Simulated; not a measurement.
## Electron–phonon scattering in SrAgB in the AlB2 type

Aim: how strongly do electrons couple to phonons in SrAgB in the AlB2 type, and what resistivity does that give?

Main program and level: unnamed code; DFT PBE, scalar-relativistic, plane waves, PAW; PAW set soft_1.

The structure was built from a prototype and need not be the compound's stable phase.

## (1) The structure

The structure is hexagonal, space group P-6m2 (No. 187). Conventional cell: a = 4.453 Å, b = 4.453 Å, c = 4.676 Å, α = 90.00°, β = 90.00°, γ = 120.00°. Sr has 6 B at 3.47 Å and 6 Ag at 3.47 Å nearest. Nearest to B lie 3 Ag at 2.57 Å and 6 Sr at 3.47 Å. Nearest to Ag lie 3 B at 2.57 Å and 6 Sr at 3.47 Å. Farther neighbours are not listed.

## (2) Rough relaxation

The start is far from rest, so a relaxation with loose thresholds does the first part.

File input.yaml:

```yaml
crystal:
  lattice:
    - [4.45301, 0.0, 0.0]
    - [-2.2265, 3.85642, 0.0]
    - [0.0, 0.0, 4.67566]
  atoms:
    - { symbol: Sr, position: [0.0, 0.0, 0.0] }
    - { symbol: B, position: [0.33333333, 0.66666667, 0.5] }
    - { symbol: Ag, position: [0.66666667, 0.33333333, 0.5] }
kpoints:
  mp_grid: { grid: [6, 6, 4] }
hamiltonian:
  xc: pbe
  pseudopotentials: { kind: paw, paw: { folder: soft_1 } }
scf:
  occupations: { method: gaussian, width: 0.1 }
output:
  forces: true
  stress: true
  eigenvalues: true
relax:
  adjacent_minimum: "off"
  f_tol: 0.05
  max_steps: 80
  cell: { stress_tol: 0.5 }
```

The run is started by

```console
dft run input.yaml --threads 4 --pin off --max-ram 12288MiB --backend cpu --events-out ev --progress --plain --runs-dir out
```

Numbers of over 12 decimals in the logs are rounded to 6 here.

Output:

```text
The last accepted step is kept in <dir> (removed where the run ends without a failure and the disk answers)
Engine: dft, x86_64-unknown-linux-gnu
Pseudopotentials: kind: paw
Pseudopotential: Sr, paw, valence charge 10, recommended cutoff 420 eV (normal), soft_1/Sr.paw
Pseudopotential: B, paw, valence charge 3, recommended cutoff 420 eV (normal), soft_1/B.paw
Pseudopotential: Ag, paw, valence charge 19, recommended cutoff 420 eV (normal), soft_1/Ag.paw
Functional definition: PBE
  parameter kappa = 0.804
  parameter beta = 0.066725
  exchange = pbe_x(kappa = kappa, mu = beta*pi^2/3)
  correlation = pbe_c(beta = beta)
Crystal: 3 atoms, lattice volume = 80.294 Å³
Basis set: ecut = 420 eV, 1545 PW (Γ), exchange–correlation on 60×60×64 points (8 copies of the dense FFT grid, shifted against one another)
Bands: 20, of which v1, the nominal top of the filled ones, is band 16 counted from 1 (15 counted from 0)
Symmetry: 12 space group operations
Space group: P-6m2 (ITA 187), of the structure as read, at distance tolerance 4.3e-5 Å
k-points: 21 of 144 (time reversal used)
Non-local potential: Sr, projectors of the file, l = 0: 3, l = 1: 2, l = 2: 2
Non-local potential: B, projectors of the file, l = 0: 2, l = 1: 2, l = 2: 1
Non-local potential: Ag, projectors of the file, l = 0: 3, l = 1: 2, l = 2: 2, l = 3: 1
PAW form: soft (Blöchl's): semilocal exchange-correlation on the pseudo side does not see the compensation charge
PAW one-centre angular grid: Sr, 110 points (default); XC on 64 Gauss nodes
PAW one-centre angular grid: B, 110 points (default); XC on 64 Gauss nodes
PAW one-centre angular grid: Ag, 590 points (default); XC on 64 Gauss nodes
Initial density: superposition of atomic densities (chi_scale 0.1, normalization cell, long waves kept (reshape's long-wave potential 0.00 eV rms))
Initial wavefunctions: pseudopotential atomic-orbital guess
Functional: x = pbe(κ = 0.804, μ = 0.219515), c = pbe(β = 0.066725)
SCF iter   1: F=—  HF=-11292.931949 eV  |F-HF|=—  |Δ(HF+E_count)|=         —  Δρ=1.51e-1  dr2=2.86e1  ethr=3.10e-3  ⟨swp⟩=7.0  Hψ=2523  notcnv=0
preconditioner: auto → Kerker (q_TF=auto, 2.340 Å⁻¹)  [metal: Δε(μ)=0.019 eV  Ē_g=4.286 eV  σ=0.100 eV  W_gap=0.11  n_scr=20 (ndim 8)  ℏωp=16.6 eV  f_vac=0.000  D(μ)=3.40/eV (n_scr^D=22)]
SCF iter   2: F=—  HF=-11290.331347 eV  |F-HF|=—  |Δ(HF+E_count)|=    2.60e0  Δρ=6.60e-2  dr2=6.73e0  ethr=3.10e-3  ⟨swp⟩=2.4  Hψ=998  notcnv=0  defer=4
preconditioner: auto → Resta (q_TF=auto, 2.340 Å⁻¹)  ε∞=5.4  [insulator: Δε(μ)=0.137 eV  Ē_g=9.291 eV  σ=0.100 eV  W_gap=0.66  n_scr=20 (ndim 8)  ℏωp=19.4 eV  f_vac=0.000  D(μ)=2.32/eV (n_scr^D=20)  ε∞_Penn≈5.4]
SCF iter   3: F=—  HF=-11289.325129 eV  |F-HF|=—  |Δ(HF+E_count)|=    1.01e0  Δρ=2.30e-2  dr2=9.37e-1  ethr=3.10e-3  ⟨swp⟩=2.9  Hψ=826  notcnv=0  defer=4
SCF iter   4: F=—  HF=-11289.110420 eV  |F-HF|=—  |Δ(HF+E_count)|=   2.15e-1  Δρ=5.06e-3  dr2=4.05e-2  ethr=2.93e-3  ⟨swp⟩=2.3  Hψ=667  notcnv=0  defer=3
SCF iter   5: F=—  HF=-11289.105391 eV  |F-HF|=—  |Δ(HF+E_count)|=   5.03e-3  Δρ=1.13e-3  dr2=1.58e-3  ethr=1.27e-4  ⟨swp⟩=2.0  Hψ=589  notcnv=0  defer=3
SCF iter   6: F=—  HF=-11289.105416 eV  |F-HF|=—  |Δ(HF+E_count)|=   2.52e-5  Δρ=2.91e-4  dr2=9.63e-5  ethr=4.93e-6  ⟨swp⟩=2.5  Hψ=710  notcnv=0  defer=3
SCF iter   7: F=—  HF=-11289.105409 eV  |F-HF|=—  |Δ(HF+E_count)|=   7.32e-6  Δρ=1.10e-4  dr2=1.18e-5  ethr=3.01e-7  ⟨swp⟩=2.0  Hψ=454  notcnv=0  defer=3
SCF iter   8: F=—  HF=-11289.105409 eV  |F-HF|=—  |Δ(HF+E_count)|=   3.22e-8  Δρ=2.48e-5  dr2=1.03e-6  ethr=3.69e-8  ⟨swp⟩=2.0  Hψ=558  notcnv=0  defer=3
SCF iter   9: F=-11289.105409 eV  HF=-11289.105409 eV  |F-HF|=1.24e-9  |Δ(HF+E_count)|=   1.55e-7  Δρ=3.35e-6  dr2=9.50e-9  ethr=3.13e-10  ⟨swp⟩=8.8  Hψ=2356  notcnv=0
SCF 1 converged in 9 iterations: F = -11289.105409 eV  dr2 = 9.50e-9
  greatest PAW one-centre occupation: 1.002 electrons in one spin orbital (limit 2), on the Ag atom at site 2 (counted from 0), in its partial waves of l = 0
relax step   1: F+E_penalty+E_count = -11289.10540883 eV  Δ(F+E_penalty+E_count) = +0.000e0 eV  max|allowed force component| = 5.903e-17 eV/Å  Δτ_max = 0.0000 Å  P = -8.321 GPa  Ω = 80.294 Å³  (9 SCF iters, dr2 threshold 1.00e-7 eV, accepted)
Crystal: 3 atoms, lattice volume = 69.983 Å³
Basis set: ecut = 420 eV, 1353 PW (Γ), exchange–correlation on 60×60×64 points (8 copies of the dense FFT grid, shifted against one another)
Initial density: handed on by an earlier stage of this run
Initial wavefunctions: those handed on with the density
iter 1 solved again at ethr=1.83e-3 eV; its pass at ethr=3.10e-3 eV (dr2=5.86e-1 eV) is discarded
SCF iter   1: F=—  HF=-11289.698099 eV  |F-HF|=—  |Δ(HF+E_count)|=         —  Δρ=2.20e-2  dr2=5.90e-1  ethr=1.83e-3  ⟨swp⟩=1.0  Hψ=2737  notcnv=0
preconditioner: auto → Kerker (q_TF=auto, 2.395 Å⁻¹)  [metal: Δε(μ)=0.012 eV  Ē_g=10.136 eV  σ=0.100 eV  W_gap=0.07  n_scr=20 (ndim 8)  ℏωp=20.8 eV  f_vac=0.000  D(μ)=3.03/eV (n_scr^D=22)]
SCF iter   2: F=—  HF=-11289.579858 eV  |F-HF|=—  |Δ(HF+E_count)|=   1.18e-1  Δρ=7.07e-3  dr2=3.55e-2  ethr=1.83e-3  ⟨swp⟩=2.0  Hψ=648  notcnv=0
SCF iter   3: F=—  HF=-11289.571668 eV  |F-HF|=—  |Δ(HF+E_count)|=   8.19e-3  Δρ=3.43e-3  dr2=1.49e-2  ethr=1.11e-4  ⟨swp⟩=2.0  Hψ=863  notcnv=0
SCF iter   4: F=—  HF=-11289.567169 eV  |F-HF|=—  |Δ(HF+E_count)|=   4.50e-3  Δρ=9.55e-4  dr2=9.08e-4  ethr=4.66e-5  ⟨swp⟩=2.5  Hψ=654  notcnv=0  defer=1
SCF iter   5: F=—  HF=-11289.566940 eV  |F-HF|=—  |Δ(HF+E_count)|=   2.29e-4  Δρ=2.66e-4  dr2=5.83e-5  ethr=2.84e-6  ⟨swp⟩=2.5  Hψ=693  notcnv=0  defer=1
SCF iter   6: F=—  HF=-11289.566943 eV  |F-HF|=—  |Δ(HF+E_count)|=   3.46e-6  Δρ=5.57e-5  dr2=3.30e-6  ethr=1.82e-7  ⟨swp⟩=2.4  Hψ=672  notcnv=0  defer=1
SCF iter   7: F=—  HF=-11289.566944 eV  |F-HF|=—  |Δ(HF+E_count)|=   3.39e-7  Δρ=1.62e-5  dr2=3.92e-7  ethr=9.37e-10  ⟨swp⟩=8.9  Hψ=2170  notcnv=0
SCF iter   8: F=-11289.566944 eV  HF=-11289.566944 eV  |F-HF|=3.04e-9  |Δ(HF+E_count)|=   1.40e-8  Δρ=4.59e-6  dr2=3.09e-8  ethr=9.37e-10  ⟨swp⟩=5.3  Hψ=1577  notcnv=0
SCF 2 converged in 8 iterations: F = -11289.566944 eV  dr2 = 3.09e-8
relax step   2: F+E_penalty+E_count = -11289.56694352 eV  Δ(F+E_penalty+E_count) = -4.615e-1 eV  max|allowed force component| = 1.253e-16 eV/Å  Δτ_max = 0.0000 Å  P = -5.097 GPa  Ω = 69.983 Å³  energy of the carried Pulay correction = +2.262e-3 eV  (8 SCF iters, dr2 threshold 3.00e-7 eV, accepted)
Crystal: 3 atoms, lattice volume = 61.701 Å³
Basis set: ecut = 420 eV, 1215 PW (Γ), exchange–correlation on 60×60×64 points (8 copies of the dense FFT grid, shifted against one another)
iter 1 solved again at ethr=1.88e-3 eV; its pass at ethr=3.10e-3 eV (dr2=6.01e-1 eV) is discarded
SCF iter   1: F=—  HF=-11289.854105 eV  |F-HF|=—  |Δ(HF+E_count)|=         —  Δρ=2.45e-2  dr2=6.07e-1  ethr=1.88e-3  ⟨swp⟩=1.0  Hψ=2646  notcnv=0
preconditioner: auto → Kerker (q_TF=auto, 2.445 Å⁻¹)  [metal: Δε(μ)=0.026 eV  Ē_g=10.537 eV  σ=0.100 eV  W_gap=0.14  n_scr=20 (ndim 8)  ℏωp=22.2 eV  f_vac=0.000  D(μ)=3.19/eV (n_scr^D=22)]
SCF iter   2: F=—  HF=-11289.726127 eV  |F-HF|=—  |Δ(HF+E_count)|=   1.28e-1  Δρ=7.69e-3  dr2=3.76e-2  ethr=1.88e-3  ⟨swp⟩=2.0  Hψ=676  notcnv=0
SCF iter   3: F=—  HF=-11289.717405 eV  |F-HF|=—  |Δ(HF+E_count)|=   8.72e-3  Δρ=3.77e-3  dr2=1.37e-2  ethr=1.17e-4  ⟨swp⟩=2.0  Hψ=844  notcnv=0
SCF iter   4: F=—  HF=-11289.713576 eV  |F-HF|=—  |Δ(HF+E_count)|=   3.83e-3  Δρ=9.64e-4  dr2=7.96e-4  ethr=4.28e-5  ⟨swp⟩=2.2  Hψ=603  notcnv=0  defer=1
SCF iter   5: F=—  HF=-11289.713393 eV  |F-HF|=—  |Δ(HF+E_count)|=   1.83e-4  Δρ=2.46e-4  dr2=3.94e-5  ethr=2.49e-6  ⟨swp⟩=2.7  Hψ=714  notcnv=0  defer=1
SCF iter   6: F=—  HF=-11289.713387 eV  |F-HF|=—  |Δ(HF+E_count)|=   5.44e-6  Δρ=4.24e-5  dr2=1.42e-6  ethr=1.23e-7  ⟨swp⟩=2.6  Hψ=676  notcnv=0  defer=1
SCF iter   7: F=-11289.713388 eV  HF=-11289.713388 eV  |F-HF|=2.09e-8  |Δ(HF+E_count)|=   4.56e-7  Δρ=1.20e-5  dr2=1.51e-7  ethr=9.37e-10  ⟨swp⟩=8.7  Hψ=2131  notcnv=0
SCF 3 converged in 7 iterations: F = -11289.713388 eV  dr2 = 1.51e-7
relax step   3: F+E_penalty+E_count = -11289.71338776 eV  Δ(F+E_penalty+E_count) = -1.464e-1 eV  max|allowed force component| = 1.326e-16 eV/Å  Δτ_max = 0.0000 Å  P = +1.131 GPa  Ω = 61.701 Å³  energy of the carried Pulay correction = +4.331e-3 eV  (7 SCF iters, dr2 threshold 3.00e-7 eV, accepted)
[...]
relax step   4: F+E_penalty+E_count = -11289.74242006 eV  Δ(F+E_penalty+E_count) = -2.903e-2 eV  max|allowed force component| = 3.277e-16 eV/Å  Δτ_max = 0.0000 Å  P = +0.880 GPa  Ω = 62.192 Å³  energy of the carried Pulay correction = +4.234e-3 eV  (6 SCF iters, dr2 threshold 3.00e-7 eV, accepted)
[...]
relax step   5: F+E_penalty+E_count = -11289.74645243 eV  Δ(F+E_penalty+E_count) = -4.032e-3 eV  max|allowed force component| = 1.877e-16 eV/Å  Δτ_max = 0.0000 Å  P = -0.206 GPa  Ω = 63.464 Å³  energy of the carried Pulay correction = +3.921e-3 eV  (6 SCF iters, dr2 threshold 3.00e-7 eV, accepted)
Basis set: ecut = 420 eV, 1263 PW (Γ), exchange–correlation on 54×54×64 points (8 copies of the dense FFT grid, shifted against one another)
Initial wavefunctions: pseudopotential atomic-orbital guess (no wavefunctions were taken with the density)
iter 1 solved again at ethr=3.51e-6 eV; its pass at ethr=3.10e-3 eV (dr2=1.12e-3 eV) is discarded
SCF iter   1: F=—  HF=-11289.743930 eV  |F-HF|=—  |Δ(HF+E_count)|=         —  Δρ=2.65e-4  dr2=6.94e-6  ethr=3.51e-6  ⟨swp⟩=3.7  Hψ=3590  notcnv=0
eigensolver tolerance schedule: the retry pair's looser diagonalisation over-reported the residual by 160.70 of it (diagonalisation noise at 0.22 of the residual, at the tolerance the schedule requests for it); recorded, not acted on — ethr = c·dr2/N_el stays at c = 1.0e-1
preconditioner: auto → Kerker (q_TF=auto, 2.434 Å⁻¹)  [metal: Δε(μ)=0.058 eV  Ē_g=10.695 eV  σ=0.100 eV  W_gap=0.32  n_scr=20 (ndim 8)  ℏωp=21.9 eV  f_vac=0.000  D(μ)=2.70/eV (n_scr^D=22)]
SCF iter   2: F=—  HF=-11289.743915 eV  |F-HF|=—  |Δ(HF+E_count)|=   1.52e-5  Δρ=1.34e-4  dr2=2.86e-6  ethr=2.17e-8  ⟨swp⟩=2.0  Hψ=751  notcnv=0
SCF iter   3: F=—  HF=-11289.743921 eV  |F-HF|=—  |Δ(HF+E_count)|=   6.23e-6  Δρ=5.42e-5  dr2=3.75e-7  ethr=8.95e-9  ⟨swp⟩=2.2  Hψ=547  notcnv=0
SCF iter   4: F=—  HF=-11289.743922 eV  |F-HF|=—  |Δ(HF+E_count)|=   7.84e-7  Δρ=4.79e-6  dr2=1.04e-8  ethr=1.17e-9  ⟨swp⟩=2.0  Hψ=584  notcnv=0
SCF iter   5: F=-11289.743922 eV  HF=-11289.743922 eV  |F-HF|=2.18e-11  |Δ(HF+E_count)|=   4.98e-9  Δρ=8.67e-7  dr2=8.99e-10  ethr=9.37e-12  ⟨swp⟩=6.4  Hψ=1984  notcnv=0
SCF 6 converged in 5 iterations: F = -11289.743922 eV  dr2 = 8.99e-10
relax step   6: F+E_penalty+E_count = -11289.74392178 eV  Δ(F+E_penalty+E_count) = +2.531e-3 eV  max|allowed force component| = 1.854e-16 eV/Å  Δτ_max = 0.0000 Å  P = -0.224 GPa  Ω = 63.464 Å³  stress off target by 4.73e-1 GPa  SCF on the basis re-selected at this cell (its energy is not comparable with the rows above)  (5 SCF iters)
basis re-selected at this cell: Δ(F+E_penalty+E_count) = +2.531e-3 eV, ΔP = -0.018 GPa vs the last step (what re-selecting the basis moved, of the pressure what is left beyond the Pulay correction that the steps carried, after the strain that the cell walked since its last selection, with what the two solves' SCF thresholds leave and, on support functions, any second-order correction that the steps lacked; it is no measure of the basis error at this ecutwfc). The dense FFT grid was sized anew with the basis: this SCF ran on 27×27×32 points, the steps before it on 30×30×32, so part of this shift can come from that change (see relax.cell in the input reference). [rest of the remark cut]
SCF converged after 5 iterations
Free energy (F): -11289.743922 eV
Harris-Foulkes:  -11289.743922 eV  (|F-HF|=2.18e-11)
Internal energy: -11289.730435 eV  (E = F + TS)
E sigma→0 (E₀):  -11289.737179 eV
Entropy (-TS):   -0.013486 eV (-4.495 meV/atom)
Fermi energy:    10.124151 eV
--- Per-component energies (eV) ---
  E_band       = -443.664244
  E_kinetic    = 741.104041
  E_local      = -3834.728863  (includes V_loc(G=0)·N_el)
  E_nonlocal   = 272.996070
  E_hartree    = 1656.154281
  E_xc         = -365.495688
  E_vxc        = -393.356007  (∫ρ·V_xc dr)
  E_paw        = -6721.567617  (= ΣΔE_a)
  E_vpaw       = -541.989179  (= ΣTr[D̂ρ^β])
  E_aug_tail   = 0.000351  (compensation charges beyond the density's cutoff)
  E_ewald      = -3038.193011
  E_smearing   = -0.013486  (= −TS)
  E_closure    = -0.000000  (closes the sum)
  Σ components = -11289.743922   (vs F -11289.743922, Δ=0.00e0)
--- Forces (eV/Å), atoms counted from 1 ---
  atom   1  Sr    -0.00000000     0.00000000     0.00000000
  atom   2  B      0.00000000    -0.00000000     0.00000000
  atom   3  Ag    -0.00000000     0.00000000    -0.00000000
  max |Σ_I F_I| component: 2.21e-16 eV/Å
--- Stress (GPa, compression-positive) ---
       -0.099677      -0.000000      -0.000000
       -0.000000      -0.099677      -0.000000
       -0.000000      -0.000000      -0.473408
  P = ⅓ Tr σ = -0.2243 GPa (-2.243 kbar)
--- Band table (eV; the first three rows and the last of 21) ---
  k-point 0: bands = [... 12 lower, 5.1794, 5.1794, 9.7345, 11.2346, 11.9785, 11.9785, 13.7443, 15.1186]
  k-point 1: bands = [... 12 lower, 5.1711, 5.1711, 8.1594, 12.3377, 12.3377, 12.4442, 14.2708, 14.3851]
  k-point 2: bands = [... 12 lower, 5.1598, 5.6107, 6.8587, 12.9600, 12.9600, 13.1356, 13.8673, 13.8673]
  k-point 20: bands = [... 12 lower, 5.0103, 6.7677, 6.9231, 8.7564, 10.0878, 10.9246, 15.5726, 15.6136]
--- Relaxed structure (5 steps of the walk, 5 accepted, 1 SCFs on fresh bases) ---
  F+E_penalty+E_count = -11289.74392178 eV   max|allowed force component| = 1.854e-16 eV/Å   (the final SCF, on the basis selected at the relaxed cell)
  cell:  # Å, volume = 63.4644 Å³
    - [3.964470, -2.570045316435139e-6, 0]
    - [-1.982233, 3.433333, -8.027779154244838e-18]
    - [0.0, -9.733159999761474e-18, 4.662616]
  atoms:
    - { symbol: Sr, position: [0, 0, 0] }
    - { symbol: B, position: [0.333333, 0.666667, 0.500000] }
    - { symbol: Ag, position: [0.666667, 0.333333, 0.500000] }
```

Wall time 6.7 s (4 threads of Intel Xeon Platinum 8488C (Sapphire Rapids), shared host); peak memory 0.46 GiB; 24 s of CPU time.

The steps of the relaxation:

| step | energy less that of the first step (eV) | largest force component (eV/Å) | pressure (GPa) | volume (Å³) |
| --- | --- | --- | --- | --- |
| 1 | 0.0000 | 0.0000 | -8.32 | 80.29 |
| 2 | -0.4615 | 0.0000 | -5.10 | 69.98 |
| 3 | -0.6080 | 0.0000 | 1.13 | 61.70 |
| 4 | -0.6370 | 0.0000 | 0.88 | 62.19 |
| 5 | -0.6410 | 0.0000 | -0.21 | 63.46 |
| 6* | -0.6385 | 0.0000 | -0.22 | 63.46 |

Relaxation steps marked * repeat the geometry before them on a plane-wave basis chosen anew for their cell, so energy and pressure can jump there.

The run keeps the 12 symmetry operations that it works with, so distortions that break them were not tested.

| conventional cell, symmetrised | before | after | change |
| --- | --- | --- | --- |
| a (Å) | 4.453 | 3.964 | -11.0 % |
| b (Å) | 4.453 | 3.964 | -11.0 % |
| c (Å) | 4.676 | 4.663 | -0.3 % |
| volume (Å³/atom) | 26.76 | 21.15 | -21.0 % |

Final coordinates:

```xyz
3
Lattice="3.9645 0.0000 0.0000 -1.9822 3.4333 0.0000 0.0000 0.0000 4.6626" Properties=species:S:1:pos:R:3 pbc="T T T"
Sr    0.0000    0.0000    0.0000
B     0.0000    2.2889    2.3313
Ag    1.9822    1.1444    2.3313
```

Numbers from this step:

| Quantity | Value |
| --- | --- |
| pressure | -0.2243 GPa |
| volume per atom | 21.15 Å³/atom |
| metallic on mesh | yes |
| gap on the k-mesh | 0 eV |

The largest force is now zero by symmetry and the largest stress component 0.47 GPa.

## (3) Relaxation

The structure is brought to rest under this functional.

input.yaml, the sections that differ from step 2:

```yaml
crystal:
  lattice:
    - [3.9644695527, -2.57e-06, 0.0]
    - [-1.9822325506, 3.4333326302, 0.0]
    - [0.0, 0.0, 4.6626164627]
  atoms:
    - { symbol: Sr, position: [0.0, 0.0, 0.0] }
    - { symbol: B, position: [0.3333333333, 0.6666666667, 0.5] }
    - { symbol: Ag, position: [0.6666666667, 0.3333333333, 0.5] }
kpoints:
  mp_grid: { grid: [9, 9, 6] }
relax:
  adjacent_minimum: "off"
  f_tol: 0.005
  max_steps: 80
  cell: { stress_tol: 0.05 }
# hamiltonian, scf, output: as in step 2
```

Output:

```text
[the first part of the log is left out]
  E_vxc        = -393.331754  (∫ρ·V_xc dr)
  E_paw        = -6721.674172  (= ΣΔE_a)
  E_vpaw       = -542.151084  (= ΣTr[D̂ρ^β])
  E_aug_tail   = 0.000358  (compensation charges beyond the density's cutoff)
  E_ewald      = -3051.313710
  E_smearing   = -0.014457  (= −TS)
  E_closure    = 0.000000  (closes the sum)
  Σ components = -11289.703673   (vs F -11289.703673, Δ=0.00e0)
[...]
--- Stress (GPa, compression-positive) ---
       -0.014263       0.000000      -0.000000
        0.000000      -0.014263       0.000000
       -0.000000       0.000000      -0.044051
  P = ⅓ Tr σ = -0.0242 GPa (-0.242 kbar)
--- Band table (eV; the first three rows and the last of 48) ---
[...]
--- Relaxed structure (4 steps of the walk, 4 accepted, 1 SCFs on fresh bases) ---
[...]
cell:  # Å, volume = 63.1131 Å³
    - [4.018052, -2.6047728748860237e-6, 0]
    - [-2.009024, 3.479736, -1.1668698102868668e-18]
    - [0, -1.5846604373284656e-18, 4.513958]
  atoms:
    - { symbol: Sr, position: [0, 0, 0] }
    - { symbol: B, position: [0.333333, 0.666667, 0.500000] }
    - { symbol: Ag, position: [0.666667, 0.333333, 0.500000] }
```

The job ended after 8.7 s (4 threads; peak memory 0.5 GiB).

Step by step:

| step | energy less that of the first step (eV) | largest force component (eV/Å) | pressure (GPa) | volume (Å³) |
| --- | --- | --- | --- | --- |
| 1 | 0.0000 | 0.0000 | -0.13 | 63.46 |
| 2 | -0.0056 | 0.0000 | 0.37 | 62.82 |
| 3 | -0.0072 | 0.0000 | -0.43 | 63.56 |
| 4 | -0.0080 | 0.0000 | -0.02 | 63.11 |
| 5 | -0.0080 | 0.0000 | -0.02 | 63.11 |

The log counts 1 steps on a newly chosen plane-wave basis, not all of them marked here; energy and pressure can jump at such steps.

| conventional cell, symmetrised | before | after | change |
| --- | --- | --- | --- |
| a (Å) | 3.964 | 4.018 | +1.4 % |
| b (Å) | 3.964 | 4.018 | +1.4 % |
| c (Å) | 4.663 | 4.514 | -3.2 % |
| volume (Å³/atom) | 21.15 | 21.04 | -0.6 % |

Final coordinates:

```xyz
3
Lattice="4.0181 0.0000 0.0000 -2.0090 3.4797 0.0000 0.0000 0.0000 4.5140" Properties=species:S:1:pos:R:3 pbc="T T T"
Sr    0.0000    0.0000    0.0000
B     0.0000    2.3198    2.2570
Ag    2.0090    1.1599    2.2570
```

Numbers from this step:

* pressure: -0.02419 GPa
* volume per atom: 21.04 Å³/atom

The largest force is now zero by symmetry and the largest stress component 0.044 GPa.

(Continued in part 2 of 4.)

[Logs are printed without paths, hosts, clocks, repeated set-up lines and the standing remarks that a program may print on its own settings, such as how far it seeks lower states.]

[Hosts, paths, dates, database ids (printed as entryN), source tags and the programs' standing remarks are cut or masked in the printed files.]
